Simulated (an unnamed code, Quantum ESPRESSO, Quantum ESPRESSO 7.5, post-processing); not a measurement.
# honeycomb GaN, 2 layers, AB stacking against a metal electrode

Aim: potential against charge for honeycomb GaN, 2 layers, AB stacking facing a metal electrode, and the capacitance that follows.

Main program and level: Quantum ESPRESSO 7.5; plane-wave DFT, LDA, GBRV ultrasoft pseudopotentials (geometry by the unnamed code with PAW datasets; geometry under PBE-D3(BJ)).

This is a report of a sequence of runs, with most program output left out.

## (1) The structure

The cell holds 4 atoms: 2 N and 2 Ga. Cell: a = 3.210 Å, b = 3.210 Å, c = 19.300 Å, α = 90.0°, β = 90.0°, γ = 120.0°. It derives from GaN. Vacuum lies along c.

This sheet is a model structure: its symmetry is held, and its stability is not tested here.

## (2) Geometry from the unnamed code

The geometry comes first, from a plane-wave PAW code, so that the later runs on this slab share one structure.

Contents of input.yaml:

```yaml
crystal:
  lattice:
    - [3.21, 0.0, 0.0]
    - [-1.605, 2.7799415461, 0.0]
    - [0.0, 0.0, 19.3]
  atoms:
    - { symbol: "N", position: [0.6666666667, 0.3333333333, 0.414507772] }
    - { symbol: Ga, position: [0.3333333333, 0.6666666667, 0.414507772] }
    - { symbol: "N", position: [0.0, 0.0, 0.585492228] }
    - { symbol: Ga, position: [0.6666666667, 0.3333333333, 0.585492228] }
kpoints:
  mp_grid: { grid: [12, 12, 1] }
hamiltonian:
  xc: pbe
  dispersion: d3bj
scf:
  occupations: { method: fermi_dirac, width: 0.05 }
  convergence: { dr2_threshold: 1.0e-08 }
efield:
  axis: 3
  dipole_correction: true
  ramp_position: 0.97
  ramp_width: 0.04
relax:
  f_tol: 0.01
  cell: { fix: [c, alpha, beta] }
output:
  write_potential: true
  write_density: true
  volumetric_format: npy
```

Command:

```
> dft run input.yaml --threads 4 --pin off --max-ram 8192MiB --backend cpu --events-out ev --progress --plain --runs-dir out
```

Elapsed: 20 s, on 4 threads of Arm Neoverse N1, shared host; peak memory 0.45 GiB; 75 s of CPU time.

Step by step:

```
step  energy less that of the first step (eV)  largest force component (eV/Å)  pressure (GPa)  volume (Å³)
   1                                   0.0000                          0.1429           -0.14       172.23
   2                                  -0.0088                          0.0880            0.26       172.15
   3                                  -0.0129                          0.0232            0.01       172.21
   4                                  -0.0136                          0.0042            0.06       172.22
   5                                  -0.0121                          0.0184           -0.28       173.06
   6                                  -0.0136                          0.0015            0.00       172.39
  7*                                  -0.0137                          0.0015           -0.01       172.39
```

Relaxation steps marked * repeat the geometry before them on a plane-wave basis chosen anew for their cell, so energy and pressure can jump there. Relaxation step 5 was tried and not accepted.

Forces are held to the 6 operations that the run works with; a distortion that breaks them can't arise in this run.

```
cell as run  before  after  change
      a (Å)   3.210  3.212  +0.0 %
      b (Å)   3.210  3.212  +0.0 %
```

The atoms that moved most (Å, along periodic axes as changes of fractional coordinates times the final cell, across vacuum about the mean position):

```
atom     dx     dy      dz  length
 Ga4  0.000  0.000  -0.137   0.137
 Ga2  0.000  0.000   0.126   0.126
  N1  0.000  0.000   0.113   0.113
  N3  0.000  0.000  -0.101   0.101
```

The relaxed structure:

```xyz
4
Lattice="3.2115 0.0000 0.0000 -1.6058 2.7813 0.0000 0.0000 0.0000 19.3000" Properties=species:S:1:pos:R:3
N     1.6058    0.9271    8.1125
Ga    0.0000    1.8542    8.1256
N     0.0000    0.0000   11.1993
Ga    1.6058    0.9271   11.1626
```

Numbers from this step:

```
free energy                                                      : -8335.0063 eV
Fermi energy                                                     : -0.3786 eV
gap by band count                                                : 1.683 eV
symmetry operations                                              : 6
dipole along the normal                                          : -0.03076 e·Å
vacuum level at the upper face over a Fermi level inside the gap : 4.603 eV
vacuum level at the lower face over a Fermi level inside the gap : 3.980 eV
```

## (3) Self-consistent run: charge -0.0268 e

ESM with bc3 puts vacuum below and a metal electrode at the cell's upper end, z = c/2, which holds the counter charge and sets the zero of potential. tot_charge counts missing electrons, so a negative value adds electrons. The energies and forces that the log prints for charged cells are not used here.

Level of this step: plane-wave DFT, LDA, GBRV ultrasoft pseudopotentials (Quantum ESPRESSO 7.5).

Contents of q0.in:

```
&control
  prefix = 'q0'
  outdir = './out'
  pseudo_dir = './pseudo'
  calculation = 'scf'
  tprnfor = .true.
/
&system
  ibrav = 0
  nat = 4
  ntyp = 2
  ecutwfc = 40
  ecutrho = 200
  occupations = 'smearing'
  smearing = 'fd'
  degauss = 0.004
  assume_isolated = 'esm'
  esm_bc = 'bc3'
  tot_charge = -0.0268
/
&electrons
  conv_thr = 1e-08
  mixing_beta = 0.4
  electron_maxstep = 120
  mixing_mode = 'local-TF'
/
ATOMIC_SPECIES
  N   14.0070  n_lda_v1.2.uspp.F.UPF
  Ga  69.7230  ga_lda_v1.4.uspp.F.UPF
CELL_PARAMETERS angstrom
  3.21154230724036 0.00000000000000 0.00000000000000
  -1.60577115362018 2.78127722339864 -0.00000000000000
  0.00000000000000 0.00000000000000 19.30000000000000
ATOMIC_POSITIONS crystal
  N   0.666666666667 0.333333333333 0.023657608637
  Ga  0.333333333333 0.666666666667 0.024335957646
  N   -0.000000000000 -0.000000000000 0.183596277374
  Ga  0.666666666667 0.333333333333 0.181690770637
K_POINTS automatic
  24 24 1 0 0 0
```

Command:

```
> OMP_NUM_THREADS=1 mpirun -n 4 pw.x -nk 4 -in q0.in > q0.out
```

Numbers from this step:

| Quantity | Value |
| --- | --- |
| Fermi energy | -1.234 eV |
| vacuum line at the lower end of the cell, over the Fermi level | 3.415 eV |
| slope of the potential above | -0.5433 eV/Å |
| vacuum line at the upper end of the cell, over the Fermi level | 1.234 eV |

Electrostatic potential energy of an electron; zero at the Fermi level. The potential energy, planar mean by z:

```
z (Å)  potential energy, planar mean (eV)
 -9.5                                3.41
 -9.0                                3.41
 -8.5                                3.41
 -8.0                                3.41
 -7.5                                3.41
 -7.0                                3.41
 -6.5                                3.41
 -6.0                                3.41
 -5.5                                3.41
 -5.0                                3.41
 -4.5                                3.41
 -4.0                                3.41
 -3.5                                3.41
 -3.0                                3.41
 -2.5                                3.40
 -2.0                                3.37
 -1.5                                3.23
 -1.0                                2.66
 -0.5                               0.240
  0.0                               -10.1
  0.5                               -21.2
  1.0                               -7.99
  1.5                               0.790
  2.0                                2.31
  2.5                               0.755
  3.0                               -8.10
  3.5                               -20.9
  4.0                               -9.39
  4.5                               0.853
  5.0                                2.94
  5.5                                3.27
  6.0                                3.15
  6.5                                2.93
  7.0                                2.67
  7.5                                2.40
  8.0                                2.13
  8.5                                1.86
  9.0                                1.59
  9.5                                1.32
```

The run needed 32 iterations to bring the estimated error under 1e-08 Ry.

Inside the slab this potential holds the local part of the pseudopotentials, which can be repulsive at the nuclei; only its value in the vacuum has a meaning of its own.

Gauss's law asks for a slope of 180.95 q/A = -0.543 eV/Å in the gap; the run gives -0.543.

## (4) SCF with pw.x: charge -0.0134 e

The charge is stepped; where the run before has converged, its density is the start.

q1.in, as its differences from the input of step 3:

```diff
@@ -1,3 +1,3 @@
 &control
-  prefix = 'q0'
+  prefix = 'q1'
   outdir = './out'
@@ -18,3 +18,3 @@
   esm_bc = 'bc3'
-  tot_charge = -0.0268
+  tot_charge = -0.0134
 /
@@ -25,2 +25,3 @@
   mixing_mode = 'local-TF'
+  startingpot = 'file'
 /
```

Command:

```
> cp -r out/q0.save out/q1.save
> OMP_NUM_THREADS=1 mpirun -n 4 pw.x -nk 4 -in q1.in > q1.out
```

Read from the output:

| Item | Value |
| --- | --- |
| Fermi energy | -2.692 eV |
| vacuum line at the lower end of the cell, over the Fermi level | 3.492 eV |
| slope of the potential above | -0.2717 eV/Å |
| vacuum line at the upper end of the cell, over the Fermi level | 2.692 eV |

The electrode's potential over the Fermi level goes from 1.234 to 2.692 eV, the far face's from 3.415 to 3.492 eV.

## (5) Self-consistent run

q2.in, as its differences from the input of step 4:

```diff
@@ -1,3 +1,3 @@
 &control
-  prefix = 'q1'
+  prefix = 'q2'
   outdir = './out'
@@ -18,3 +18,3 @@
   esm_bc = 'bc3'
-  tot_charge = -0.0134
+  tot_charge = 0.0
 /
```

Command:

```
> cp -r out/q1.save out/q2.save
> OMP_NUM_THREADS=1 mpirun -n 4 pw.x -nk 4 -in q2.in > q2.out
```

Numbers from this step:

- Fermi energy: -4.936 eV
- vacuum line at the lower end of the cell, over the Fermi level: 4.307 eV
- slope of the potential above: 3.55e-5 eV/Å
- vacuum line at the upper end of the cell, over the Fermi level: 4.936 eV

The run needed 16 iterations to bring the estimated error under 1e-08 Ry.

The electrode's potential over the Fermi level goes from 2.692 to 4.936 eV, the far face's from 3.492 to 4.307 eV. The neutral sheet has a gap, in which the smearing places the Fermi level.

## (6) Ground state: charge 0.0134 e

q3.in, as its differences from the input of step 5:

```diff
@@ -1,3 +1,3 @@
 &control
-  prefix = 'q2'
+  prefix = 'q3'
   outdir = './out'
@@ -18,3 +18,3 @@
   esm_bc = 'bc3'
-  tot_charge = 0.0
+  tot_charge = 0.0134
 /
```

Command:

```
> cp -r out/q2.save out/q3.save
> OMP_NUM_THREADS=1 mpirun -n 4 pw.x -nk 4 -in q3.in > q3.out
```

Numbers from this step:

- Fermi energy: -7.064 eV
- vacuum line at the lower end of the cell, over the Fermi level: 5.101 eV
- slope of the potential above: 0.2718 eV/Å
- vacuum line at the upper end of the cell, over the Fermi level: 7.064 eV

The electrode's potential over the Fermi level goes from 4.936 to 7.064 eV, the far face's from 4.307 to 5.101 eV. The neutral sheet has a gap, in which the smearing places the Fermi level.

## (7) Self-consistent run: charge 0.0268 e

q4.in, as its differences from the input of step 6:

```diff
@@ -1,3 +1,3 @@
 &control
-  prefix = 'q3'
+  prefix = 'q4'
   outdir = './out'
@@ -18,3 +18,3 @@
   esm_bc = 'bc3'
-  tot_charge = 0.0134
+  tot_charge = 0.0268
 /
```

Command:

```
> cp -r out/q3.save out/q4.save
> OMP_NUM_THREADS=1 mpirun -n 4 pw.x -nk 4 -in q4.in > q4.out
```

This step gave:

| Property | Result |
| --- | --- |
| Fermi energy | -8.432 eV |
| vacuum line at the lower end of the cell, over the Fermi level | 5.124 eV |
| slope of the potential above | 0.5436 eV/Å |
| vacuum line at the upper end of the cell, over the Fermi level | 8.433 eV |

The electrode's potential over the Fermi level goes from 7.064 to 8.433 eV, the far face's from 5.101 to 5.124 eV.

## (8) Ground state: charge 0.0535 e

q5.in, as its differences from the input of step 7:

```diff
@@ -1,3 +1,3 @@
 &control
-  prefix = 'q4'
+  prefix = 'q5'
   outdir = './out'
@@ -18,3 +18,3 @@
   esm_bc = 'bc3'
-  tot_charge = 0.0268
+  tot_charge = 0.0535
 /
```

Command:

```
> cp -r out/q4.save out/q5.save
> OMP_NUM_THREADS=1 mpirun -n 4 pw.x -nk 4 -in q5.in > q5.out
```

This step gave:

```
Fermi energy                                                   : -11.15 eV
vacuum line at the lower end of the cell, over the Fermi level : 5.140 eV
slope of the potential above                                   : 1.085 eV/Å
vacuum line at the upper end of the cell, over the Fermi level : 11.15 eV
```

The electrode's potential over the Fermi level goes from 8.433 to 11.148 eV, the far face's from 5.124 to 5.140 eV.

Gauss's law asks for a slope of 180.95 q/A = 1.084 eV/Å in the gap; the run gives 1.085.

Each curve counts from the Fermi level of its own run.

The runs together. The potential energy by z:

```
z (Å)  potential at -0.0268 e (eV)  potential at -0.0134 e (eV)  potential at 0 e (eV)  potential at 0.0134 e (eV)  potential at 0.0268 e (eV)  potential at 0.0535 e (eV)
   -9                         3.41                         3.49                   4.31                        5.10                        5.12                        5.14
   -8                         3.41                         3.49                   4.31                        5.10                        5.12                        5.14
   -7                         3.41                         3.49                   4.31                        5.10                        5.12                        5.14
   -6                         3.41                         3.49                   4.31                        5.10                        5.12                        5.14
   -5                         3.41                         3.49                   4.31                        5.10                        5.12                        5.14
   -4                         3.41                         3.49                   4.31                        5.10                        5.12                        5.14
   -3                         3.41                         3.49                   4.30                        5.10                        5.12                        5.14
   -2                         3.37                         3.45                   4.27                        5.06                        5.08                        5.10
   -1                         2.66                         2.75                   3.57                        4.37                        4.39                        4.40
    0                        -10.1                        -10.0                  -9.18                       -8.39                       -8.36                       -8.35
    1                        -7.99                        -7.89                  -7.05                       -6.26                       -6.23                       -6.22
    2                         2.31                         2.45                   3.33                        4.13                        4.16                        4.18
    3                        -8.10                        -7.92                  -6.99                       -6.19                       -6.16                       -6.14
    4                        -9.39                        -9.20                  -8.24                       -7.43                       -7.39                       -7.33
    5                         2.94                         3.22                   4.26                        5.17                        5.32                        5.59
    6                         3.15                         3.64                   4.90                        6.05                        6.43                        7.18
    7                         2.67                         3.41                   4.93                        6.34                        6.99                        8.27
    8                         2.13                         3.14                   4.94                        6.62                        7.54                        9.36
    9                         1.59                         2.87                   4.94                        6.89                        8.08                        10.4
```

## (9) Potential against charge, and the capacitance

The electrode's potential less the Fermi level by charge of the slab:

```
charge of the slab (1e13 e/cm²)  electrode's potential less the Fermi level (eV)
                          -3.00                                             1.23
                          -1.50                                             2.69
                           0.00                                             4.94
                           1.50                                             7.06
                           3.00                                             8.43
                           5.99                                             11.1
```

Slopes between neighbouring charges; a slope that includes zero charge spans the gap. Differential capacitance against charge of the slab:

```
charge of the slab (1e13 e/cm²)  differential capacitance (μF/cm²)
                          -2.25                               1.65
                          -0.75                               1.07
                           0.75                               1.13
                           2.25                               1.76
                           4.49                               1.76
```

(Part 1 of 2 ends here.)

[Logs are printed without paths, hosts, clocks, repeated set-up lines and the standing remarks that a program may print on its own settings, such as how far it seeks lower states.]

[Hosts, paths, dates, database ids (printed as entryN), source tags and the programs' standing remarks are cut or masked in the printed files.]

[Maps of the electrostatic potential energy from the unnamed code leave out the sawtooth potential of an applied field or a dipole correction, so their vacuum need not be flat; planar profiles and work functions include it.]
